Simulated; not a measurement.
# 1T-SnS2 3 layers, AA: dipole of the cell against applied field, fitted and tested on a withheld row

System: 1T-SnS2 3 layers, AA, 6 S and 3 Sn in the cell. Cell as run: a = 3.668, b = 3.668, c = 32.594 Å, angles 90.0, 90.0, 120.0°, 9 atoms. From the study “3-layer 1T-SnS2 (AA) in a perpendicular field”.

Method: plane-wave DFT, PBE-D3(BJ), built-in PAW; response to a field along the normal, atoms held. The program's warnings: xc potential rough in thin density. Semilocal functionals give gaps that are too small, and excitons are not included. Spin-orbit coupling is left out, which matters for the bands of elements this heavy.

Results; the value marked ? is withheld:

```csv
applied field (V/Å),dipole of the cell (e·Å)
-0.1,-0.0946
0,0.0000
0.1,?
0.2,0.1892
0.3,0.2840
```

What dipole of the cell should the row at applied field = 0.1 V/Å hold? Fit a suitable law to the other rows.

**Law.** In a weak field the induced dipole is proportional to the field, so the points should lie on a straight line whose intercept is the permanent dipole. In symbols, p = c0 + c1 F, with dipole of the cell in e·Å.

**Fit.** Least squares on 4 rows: the means are 0.1 for F and 0.09465 for the value; the sums about the means are Sxx = 0.1 and Sxy = 0.09464. So c1 = Sxy/Sxx = 0.9464 and c0 = 0.09465 − c1 × 0.1 = 1.0000e-5.

```csv
applied field (V/Å),computed,fit,computed − fit
-0.1,-0.0946,-0.09463,0.00003
0,0.0000,0.00001,-0.00001
0.2,0.1892,0.18929,-0.00009
0.3,0.2840,0.28393,0.00007
```

The slope, 0.946 e Å²/V, is the response of the cell; times 14.40 eV Å it is a polarisability volume α of 13.6 Å³. Over the cell's area of 11.65 Å², 4πα/A = 14.7 Å, which in a slab model is d (1 − 1/ε).

**Prediction.** At applied field = 0.1 V/Å the law predicts 0.09465 e·Å. The computed value is 0.0946 e·Å, within one unit of its last digit of the prediction. The row lies between fitted rows, so this is an interpolation. The miss is of the size of the rounding of the printed values.

Measured cost of this study's runs, whether or not they are used above (PBE-D3(BJ), SnS2, 9 atoms, k-mesh 18×18×1, cutoff 420 eV), all on 4 threads of Arm Neoverse V2, shared host:

| run | runs | wall time |
| --- | --- | --- |
| SCF, bands and DOS | 1 | 42 s |
| SCF and bands | 4 | 39 to 44 s each |

[Logs are printed without paths, hosts, clocks, repeated set-up lines and the standing remarks that a program may print on its own settings, such as how far it seeks lower states.]

[Hosts, paths, dates, database ids (printed as entryN), source tags and the programs' standing remarks are cut or masked in the printed files.]

[Maps of the electrostatic potential energy from the program leave out the sawtooth potential of an applied field or a dipole correction, so their vacuum need not be flat; planar profiles and work functions include it.]
